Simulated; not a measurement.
# Vibrations at V_B-H3 in BP (F-43m)

Aim: the vibrational modes that V_B-H3 brings to BP (F-43m) at charge 0. Model: a cell of 250 host atoms with 1 B taken out and 3 H put in, relaxed beforehand.

Main program and level: unnamed code; plane-wave PAW DFT, LDA; finite-displacement force constants among the atoms nearest to a defect, the others at rest.

## Step 1: The starting structure

The cell holds 252 atoms: 124 B, 125 P and 3 H. Its edges and angles: a = 15.876 Å, b = 15.876 Å, c = 15.876 Å, α = 60.0°, β = 60.0°, γ = 60.0°. It derives from BP (space group F-43m). Nearest the centre at fractional (0.400, 0.600, 0.400): H252 at 0.88 Å, H250 at 0.88 Å, H251 at 0.88 Å, P135 at 2.00 Å, P134 at 2.14 Å, P86 at 2.14 Å, P126 at 2.14 Å, B144 at 3.19 Å.

The cell's shortest repeat is 15.9 Å.

## Step 2: Vibrational modes, charge 0

Forces under small displacements give the force constants. A mode that lives on the defect needs only the atoms around it, at up to six displacements each.

The 7 atoms nearest to the defect's starting centre are displaced in turn, the others stay at rest.

phon.q0/input.yaml reads:

```yaml
crystal:
  lattice:
    - [0.0, 11.2257876, 11.2257876]
    - [11.2257876, 0.0, 11.2257876]
    - [11.2257876, 11.2257876, 0.0]
  atoms:
    - { symbol: B, position: [-8.88921e-06, -1.59747e-05, 1.970466e-05] }
    - { symbol: P, position: [0.0499720481, 0.05000765674, 0.05000073671] }
[... 73 atom lines left out ...]
    - { symbol: P, position: [0.25002818794, 0.44998375431, 0.45045903625] }
[... 1 atom line left out ...]
    - { symbol: P, position: [0.2497811812, 0.44973888903, 0.65023014314] }
[... 5 atom lines left out ...]
    - { symbol: P, position: [0.25002738639, 0.65038487828, 0.25005771419] }
    - { symbol: B, position: [0.19921921555, 0.59994285853, 0.40001624296] }
    - { symbol: P, position: [0.23525649572, 0.65595754766, 0.4560375566] }
    - { symbol: B, position: [0.19582154745, 0.6001469886, 0.6037969458] }
    - { symbol: P, position: [0.24961091072, 0.65010928384, 0.65023466369] }
[... 4 atom lines left out ...]
    - { symbol: B, position: [0.19983717496, 0.8002661242, 0.1998665438] }
    - { symbol: P, position: [0.24978395739, 0.85015301622, 0.24981192011] }
    - { symbol: B, position: [0.19582488461, 0.803719048, 0.40021958083] }
    - { symbol: P, position: [0.24961233328, 0.8501575226, 0.45018494523] }
    - { symbol: B, position: [0.19969222627, 0.80005327669, 0.60012861655] }
[... 26 atom lines left out ...]
    - { symbol: P, position: [0.45042854042, 0.44998424281, 0.2500578029] }
    - { symbol: B, position: [0.39998454332, 0.3991707712, 0.40001720526] }
    - { symbol: P, position: [0.45599864631, 0.43520125728, 0.45604205976] }
    - { symbol: B, position: [0.40018847503, 0.3957733254, 0.60380148174] }
    - { symbol: P, position: [0.45015611755, 0.44956644396, 0.65023255028] }
[... 4 atom lines left out ...]
    - { symbol: B, position: [0.39998488067, 0.59994116702, 0.19923460263] }
    - { symbol: P, position: [0.45600367685, 0.65596037774, 0.23525994759] }
    - { symbol: P, position: [0.45146641581, 0.65142023129, 0.4515052821] }
    - { symbol: B, position: [0.39995164925, 0.59990819218, 0.6008698231] }
[... 5 atom lines left out ...]
    - { symbol: B, position: [0.40019196033, 0.80372022605, 0.19585136033] }
    - { symbol: P, position: [0.45015679847, 0.8501562813, 0.24964199313] }
    - { symbol: B, position: [0.39995326091, 0.80078934325, 0.39998263399] }
[... 28 atom lines left out ...]
    - { symbol: P, position: [0.65019721865, 0.44973708109, 0.24981510202] }
    - { symbol: B, position: [0.60376070672, 0.39578092431, 0.4002240769] }
    - { symbol: P, position: [0.65020318032, 0.44956772208, 0.45018501651] }
    - { symbol: B, position: [0.60009916868, 0.39964659644, 0.60012917297] }
[... 5 atom lines left out ...]
    - { symbol: B, position: [0.60376415415, 0.60014541203, 0.19585438958] }
    - { symbol: P, position: [0.65020085773, 0.65011319223, 0.24964214116] }
    - { symbol: B, position: [0.60083671957, 0.5999085268, 0.39998372765] }
[... 7 atom lines left out ...]
    - { symbol: B, position: [0.60010056286, 0.80005666625, 0.1997196306] }
[... 57 atom lines left out ...]
    - { symbol: H, position: [0.34106676881, 0.63571959781, 0.43579796397] }
    - { symbol: H, position: [0.43574095388, 0.54101224137, 0.43578753741] }
    - { symbol: H, position: [0.43569594936, 0.63564072658, 0.34107575572] }
  host:
    repeats: [5, 5, 5]
    atoms:
      - { symbol: B, position: [0.0, 0.0, 0.0] }
      - { symbol: P, position: [0.25, 0.25, 0.25] }
basis:
  ecutwfc: 420
  xc_grid: 2
hamiltonian:
  xc: lda
kpoints:
  mp_grid: { grid: [1, 1, 1] }
scf:
  occupations: { method: fermi_dirac, width: 0.01 }
  max_iter: 60
output: {}
checkpoint:
  read: "../q0.relax_smeared.run"
  write: "../phon.q0.run"
  compress: false
  write_wavefunctions: false
  write_every: 100000
phonons:
  supercell: [1, 1, 1]
  displaced_sites: [85, 125, 133, 134, 249, 250, 251]
```

Run with:

```sh
> dft run input.yaml --threads 4 --pin off --max-ram 18841MiB --backend cpu --events-out ev --progress --plain --runs-dir out
```

Numbers of over 12 decimals in the logs are rounded to 6 here.

What it wrote:

```text
[... repeated set-up lines and file paths are left out, and long positions are rounded to six places ...]
Engine: dft, aarch64-unknown-linux-gnu
Pseudopotentials: kind: paw
Pseudopotential: B, paw, valence charge 3, recommended cutoff 420 eV (normal), B.paw
Pseudopotential: P, paw, valence charge 5, recommended cutoff 420 eV (normal), P.paw
Pseudopotential: H, paw, valence charge 1, recommended cutoff 420 eV (normal), H.paw
Functional definition: SPW92
  exchange = slater_x
  correlation = pw_c
Crystal: 252 atoms, lattice volume = 2829.310 Å³
Basis set: ecut = 420 eV, 55345 PW (Γ), exchange–correlation on 216×216×216 points (8 copies of the dense FFT grid, shifted against one another)
Bands: 752, of which v1, the nominal top of the filled ones, is band 500 counted from 1 (499 counted from 0)
Symmetry: 1 space group operations
k-points: 1
Non-local potential: B, projectors of the file, l = 0: 2, l = 1: 2, l = 2: 1
Non-local potential: P, projectors of the file, l = 0: 2, l = 1: 2, l = 2: 2
Non-local potential: H, projectors of the file, l = 0: 2, l = 1: 1
PAW form: soft (Blöchl's): semilocal exchange-correlation on the pseudo side does not see the compensation charge
PAW frozen core: B, regenerated for the run's functional, and the local potential with it (the file was generated under x = pbe(κ = 0.804, μ = 0.219515), c = pbe(β = 0.066725))
PAW frozen core: P, regenerated for the run's functional, and the local potential with it (the file was generated under x = pbe(κ = 0.804, μ = 0.219515), c = pbe(β = 0.066725))
PAW one-centre angular grid: B, 110 points (default); XC on 64 Gauss nodes
PAW one-centre angular grid: P, 110 points (default); XC on 64 Gauss nodes
PAW one-centre angular grid: H, 110 points (default); XC on 64 Gauss nodes
Initial density: read from a saved state, or passed on in memory by an earlier SCF of this step, an earlier step, the calling program or the single point that the run made first
Initial wavefunctions: those read from a saved state, or passed on in memory by an earlier step or the calling program
Functional: x = slater, c = lda
iter 1 solved again at ethr=2.70e-12 eV; its pass at ethr=3.10e-3 eV (dr2=2.70e-8 eV) is discarded
SCF iter   1: F=—  HF=-109467.133695 eV  |F-HF|=—  |Δ(HF+E_count)|=         —  Δρ=8.60e-7  dr2=2.69e-8  ethr=2.70e-12  ⟨swp⟩=4.0  Hψ=2097  notcnv=0
preconditioner: auto → Resta (q_TF=auto, 2.294 Å⁻¹)  ε∞=5.1  [insulator: Δε(μ)=0.943 eV  Ē_g=10.870 eV  σ=0.010 eV  W_gap=1.00  n_scr=560 (ndim 8)  ℏωp=22.1 eV  f_vac=0.000  D(μ)=0.00/eV (n_scr^D=0)  ε∞_Penn≈5.1]
SCF iter   2: F=—  HF=-109467.133695 eV  |F-HF|=—  |Δ(HF+E_count)|=   2.17e-9  Δρ=5.18e-7  dr2=8.40e-9  ethr=2.69e-12  ⟨swp⟩=2.0  Hψ=756  notcnv=0
SCF iter   3: F=—  HF=-109467.133695 eV  |F-HF|=—  |Δ(HF+E_count)|=  4.22e-10  Δρ=1.04e-7  dr2=4.73e-10  ethr=1.00e-12  ⟨swp⟩=2.0  Hψ=1127  notcnv=0
SCF iter   4: F=-109467.133695 eV  HF=-109467.133695 eV  |F-HF|=2.91e-11  |Δ(HF+E_count)|=  8.73e-11  Δρ=1.79e-8  dr2=7.99e-12  ethr=1.00e-12  ⟨swp⟩=4.0  Hψ=2387  notcnv=0
SCF 1 converged in 4 iterations: F = -109467.133695 eV  dr2 = 7.99e-12
[...]
SCF 2 converged in 7 iterations: F = -109467.133624 eV  dr2 = 1.13e-12
[...]
SCF 3 converged in 3 iterations: F = -109467.133628 eV  dr2 = 2.47e-12
[...]
SCF 4 converged in 7 iterations: F = -109467.133607 eV  dr2 = 1.81e-12
[...]
SCF 5 converged in 3 iterations: F = -109467.133614 eV  dr2 = 9.84e-13
[...]
SCF 6 converged in 7 iterations: F = -109467.133609 eV  dr2 = 1.81e-12
[...]
SCF 7 converged in 3 iterations: F = -109467.133613 eV  dr2 = 9.72e-13
[...]
SCF 8 converged in 6 iterations: F = -109467.133674 eV  dr2 = 4.09e-12
[...]
SCF 9 converged in 3 iterations: F = -109467.133681 eV  dr2 = 1.28e-12
[...]
SCF 10 converged in 7 iterations: F = -109467.133673 eV  dr2 = 5.86e-13
[...]
SCF 11 converged in 3 iterations: F = -109467.133670 eV  dr2 = 1.86e-12
[...]
SCF 12 converged in 7 iterations: F = -109467.133673 eV  dr2 = 5.87e-13
[...]
SCF 13 converged in 3 iterations: F = -109467.133670 eV  dr2 = 1.90e-12
[...]
SCF 14 converged in 7 iterations: F = -109467.133675 eV  dr2 = 5.95e-13
[...]
SCF 39 converged in 3 iterations: F = -109467.133614 eV  dr2 = 1.06e-12
[...]
SCF 40 converged in 7 iterations: F = -109467.133608 eV  dr2 = 1.79e-12
[...]
SCF 41 converged in 3 iterations: F = -109467.133613 eV  dr2 = 1.05e-12
[...]
SCF 42 converged in 7 iterations: F = -109467.133626 eV  dr2 = 1.12e-12
[...]
SCF 43 converged in 3 iterations: F = -109467.133626 eV  dr2 = 2.51e-12
SCF converged after 4 iterations
Free energy (F): -109467.133695 eV
Harris-Foulkes:  -109467.133695 eV  (|F-HF|=2.91e-11)
Internal energy: -109467.133695 eV  (E = F + TS)
E sigma→0 (E₀):  -109467.133695 eV
Fermi energy:    10.099776 eV
--- Per-component energies (eV) ---
  E_band       = 2904.080134
  E_kinetic    = 15494.897534
  E_local      = -8563.183307  (includes V_loc(G=0)·N_el)
  E_nonlocal   = 5877.143155
  E_hartree    = 2100.446890
  E_xc         = -11872.836899
  E_vxc        = -12664.628164  (∫ρ·V_xc dr)
  E_paw        = -76526.768311  (= ΣΔE_a)
  E_vpaw       = -1441.039220  (= ΣTr[D̂ρ^β])
  E_aug_tail   = -0.003625  (compensation charges beyond the density's cutoff)
  E_ewald      = -35997.181521
  E_core_change = 20.352388  (= ΣΔE_core)
  E_smearing   = -0.000000  (= −TS)
  E_closure    = -0.000000  (closes the sum)
  Σ components = -109467.133695   (vs F -109467.133695, Δ=0.00e0)
--- Forces (eV/Å), atoms counted from 1 ---
  atom   1  B     -0.00000529     0.00000283    -0.00000730
  atom   2  P      0.00003662     0.00000207    -0.00000267
  [... 83 atoms left out ...]
  atom  86  P     -0.00078070    -0.00143985    -0.00080799
  [... 39 atoms left out ...]
  atom 126  P     -0.00109476    -0.00037808    -0.00044778
  [... 7 atoms left out ...]
  atom 134  P     -0.00118952    -0.00084953     0.00018504
  atom 135  P      0.00010516     0.00008215     0.00106952
  atom 136  B     -0.00016683     0.00023694     0.00003137
  [... 7 atoms left out ...]
  atom 144  B      0.00015751     0.00033261     0.00011432
  [... 39 atoms left out ...]
  atom 184  B      0.00018185    -0.00022965    -0.00015652
  [... 65 atoms left out ...]
  atom 250  H     -0.00132285     0.00041292     0.00048496
  atom 251  H      0.00058342    -0.00130561     0.00076449
  atom 252  H      0.00142237     0.00118175    -0.00095341
  max |Σ_I F_I| component: 1.48e-6 eV/Å
--- Band table (eV) ---
  k-point 0: bands = ["-6.2057", "-5.4939", "-5.4939", "-5.4873", [... 744 left out ...] "15.9335", "15.9398", "15.9398", "15.9524"]
--- Phonons: 42 displaced members + reference (amplitude 0.0025 Å, Σ member SCF iterations 207) ---
  symmetry images taken by strict's conditions (phonons.symmetry_images: auto; settled by no image being taken that strict refuses)
  force constants formed among 7 of 252 sites (P 85, P 125, P 133, P 134, H 249, H 250, H 251); the other 245 at rest. The modes move the named sites alone.
  the frequencies, the zero-point energy and the sums are of the block with the acoustic sum rule laid on its rows. Row sums over every site: 1.2e-4 eV/Å² at the most
  transpose residual: 9.4e-5 eV/Å²
  largest component of a force at the reference: 1.4e-3 eV/Å on a named site, 1.3e-3 eV/Å on a site at rest
  frequencies among the named sites at Γ of the cell (cm⁻¹): 268.09 268.48 297.92 371.60 411.85 412.21 425.78 429.39 429.45 449.67 453.58 453.60 575.82 576.99 674.01 869.16 914.78 915.05 2077.85 2080.95 2344.10
  unstable modes among the named sites: 0
  frequencies as built, with no sum rule (cm⁻¹): 268.08 268.47 297.91 371.60 411.84 412.20 425.78 429.39 429.45 449.67 453.58 453.60 575.80 576.97 674.01 869.14 914.78 915.05 2077.84 2080.94 2344.10
  zero-point energy: 0.973296 eV/cell   skipped modes (ω ≤ 0): 0
  not written: the harmonic force-constant file, the file of eigenvectors (these modes' are written with the force constants), the density of states and the dispersion, which are of every site
```

It took 41 min on 4 threads of Arm Neoverse V2, shared host; peak memory 5 GiB.

Frequencies (cm⁻¹): 268, 268, 298, 372, 412, 412, 426, 429, 429, 450, 454, 454, 576, 577, 674, 869, 915, 915, 2078, 2081, 2344.

The highest modes, neighbours within 0.3 cm⁻¹ together, with the atoms that hold the largest share of the mass-weighted motion:

```csv
mode (cm⁻¹),modes,mostly on,share
2344,1,3 H atoms,0.98
2081,1,3 H atoms,0.97
2078,1,2 H atoms,0.96
915,2,3 H atoms,0.98
869,1,3 H atoms,0.92
674,1,3 H atoms,0.92
577,1,2 H atoms,0.61
576,1,3 H atoms,0.62
454,2,3 P atoms,0.98
450,1,3 P atoms,0.95
```

Displacements in the mode at 2344 cm⁻¹, the longest set to 1:

```csv
atom,x,y,z
H252,-0.61,-0.61,0.51
H251,-0.60,0.51,-0.60
H250,0.51,-0.60,-0.60
P134,0.02,0.02,-0.01
P126,0.02,-0.01,0.02
P86,-0.01,0.02,0.02
```

The same force constants with one atom's mass changed (harmonic; one of equivalent atoms and modes; a selection: the three modes with most weight on each atom were tried, and rows pass where the shift fits the atom's share).

```csv
atom,mass (u),new mass (u),mode (cm⁻¹),with the new mass (cm⁻¹),old over new
H252,1.008,2.014,915,801,1.142
```

## Step 3: Summary of results

```
atoms displaced      : 7
highest modes        : 2344, 2081, 2078, 915 (2 modes) cm⁻¹
highest mode lies on : 3 H atoms, share 0.98
```

The highest mode among the displaced atoms lies at 2344 cm⁻¹, with a share of 0.98 on 3 H atoms. More than 3 % above the host's highest zone-centre mode (828 cm⁻¹, from a linear-response run of the host's unit cell, which may be at another functional or a lower cutoff, so it is good to some per cent) lie 2344 cm⁻¹ (3 H atoms), 2081 cm⁻¹ (3 H atoms), 2078 cm⁻¹ (2 H atoms), 915 cm⁻¹ (2 modes, 3 H atoms), 869 cm⁻¹ (3 H atoms). A mode above the host's spectrum can't spread into the crystal, and holding atoms can only lower the highest mode, so that one is local unless the host has higher modes off the zone centre. In the relaxed cell the nearest neighbours of H252 are P134 at 1.43 Å, H251 at 1.50 Å and H250 at 1.50 Å. The highest mode is shared by several hydrogen atoms, so no shift for one replaced atom is given for it. Limits: harmonic modes at zero temperature, the far atoms held, one cell of 252 atoms sampled at the zone centre, and LDA's own bond lengths, which move frequencies by a few per cent.

[Logs are printed without paths, hosts, clocks, repeated set-up lines and the standing remarks that a program may print on its own settings, such as how far it seeks lower states.]

[Hosts, paths, dates, database ids (printed as entryN), source tags and the programs' standing remarks are cut or masked in the printed files.]

[For some hosts the program warned that the k-mesh of the response run may be too coarse for force constants and the static dielectric constant; such warnings are not shown here.]
